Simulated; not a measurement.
# Series on bare LiF nanowire along [001], by size parameter of the section

How do energy, forces, levels, charges and cost change as the structure grows and the share of atoms at its surface or edge shifts?

Computed with an electronic-structure code: Kohn-Sham DFT, PBE, PAW (set soft_2). Every run is a single point, with the atoms held where the recipe put them (cutoff of the plane-wave runs 420 eV, fixed occupations).

First member: square section of size parameter 3.53 Å cut from rock-salt LiF (a = 4.027 Å) along [001], 2 periods, 9 Å of vacuum; minimised with a classical potential (one cell length free).

Last member: square section of size parameter 8.03 Å cut from rock-salt LiF (a = 4.027 Å) along [001], 2 periods, 9 Å of vacuum; minimised with a classical potential (one cell length free).

The members:

```
size parameter of the section (Å)  reduced formula  atoms  valence electrons  k-mesh        basis
                             3.53              LiF     64                320   1×1×1  plane waves
                             5.53              LiF    144                720   1×1×1  plane waves
                             8.03              LiF    256               1280   1×1×1  plane waves
```

The input of the first member, without its atom lines; other members have their own cell and atoms, and may differ in mesh, basis and outputs:

```yaml
crystal:
  lattice:
    - [15.0405, 0.0, 0.0]
    - [0.0, 15.0405, 0.0]
    - [0.0, 0.0, 8.1115]
  atoms:
    [... 64 lines ...]
kpoints:
  mp_grid: { grid: [1, 1, 1] }
hamiltonian:
  xc: pbe
scf:
  occupations: { method: fixed }
output:
  forces: true
  populations: true
  dos:
    method: { smearing: { sigma: 0.1 } }
    de: 0.1
    projected: { site_lists: { F: [F], Li: [Li] } }
  eigenvalues: true
  write_density: true
  write_potential: true
  volumetric_format: npy
```

Q: What do these runs give, and what do they cost?

Results; charges are mean Löwdin charges in e:

```
size parameter of the section (Å)  energy less the largest cell's (meV/atom)  r.m.s. force (eV/Å)  gap (eV)  q(Li)   q(F)
                             3.53                                       58.6                0.220                6.02  +0.81  -0.75
                             5.53                                       18.1                0.179                6.04  +0.80  -0.74
                             8.03                                        0.0                0.155                6.04  +0.80  -0.74
```

The gap is that between the highest filled and lowest empty Kohn-Sham level on the run's k-points; surface or edge levels can set it, and semilocal functionals tend to put gaps under measured ones. The projection misses up to 0.031 e an atom, so the charges add up to more than the cell's charge.

Bonds in each cell, which the recipe sets and DFT didn't move; cutoffs follow each cell's own g(r) within set bounds (mean length in Å, and neighbours of the second kind about the first):

```
size parameter of the section (Å)  F-Li length  F-Li count
                             3.53        2.050        5.00
                             5.53        2.038        5.33
                             8.03        2.032        5.50
```

Cost on 8 threads of Arm Neoverse V2, shared host:

```
size parameter of the section (Å)  atoms              basis  k-mesh  SCF cycles     time  host memory (GiB)  Δ force from the first basis (meV/Å)
                             3.53     64        plane waves   1×1×1           8      8 s                1.7                                     -
                             3.53     64  support functions   1×1×1          11     56 s                4.6                                  0.47
                             5.53    144        plane waves   1×1×1           9     35 s                3.8                                     -
                             5.53    144  support functions   1×1×1          11  1.7 min                6.7                                  0.44
                             8.03    256        plane waves   1×1×1           9  1.9 min                7.8                                     -
                             8.03    256  support functions   1×1×1          14  3.7 min                9.4                                  0.40
```

The force difference holds the basis error of the plane-wave run too, whose cutoff is lower than the one behind the functions' grid. Times include the outputs that each run asked for, on hosts shared with other jobs.

The energy per atom of the smallest cell lies 58.6 meV above that of the largest; what changes from cell to cell is the share of surface atoms. The two largest cells differ by 18.1 meV/atom. The gap goes from 6.02 eV at 3.53 to 6.04 eV at 8.03 Å; some meshes are coarse and needn't hold the band edges. Support functions take 7.0 times the wall time of plane waves at 64 atoms and 1.9 times at 256 (the times hold unlike extra outputs; shared hosts, so rough). The r.m.s. force goes steadily from 0.22 eV/Å at 3.53 to 0.15 eV/Å at 8.03 Å.

Caveats: Beside vacuum, support functions can miss their usual error bounds without a warning.

[Logs are printed without paths, hosts, clocks, repeated set-up lines and the standing remarks that a program may print on its own settings, such as how far it seeks lower states.]

[Hosts, paths, dates, database ids (printed as entryN), source tags and the programs' standing remarks are cut or masked in the printed files.]
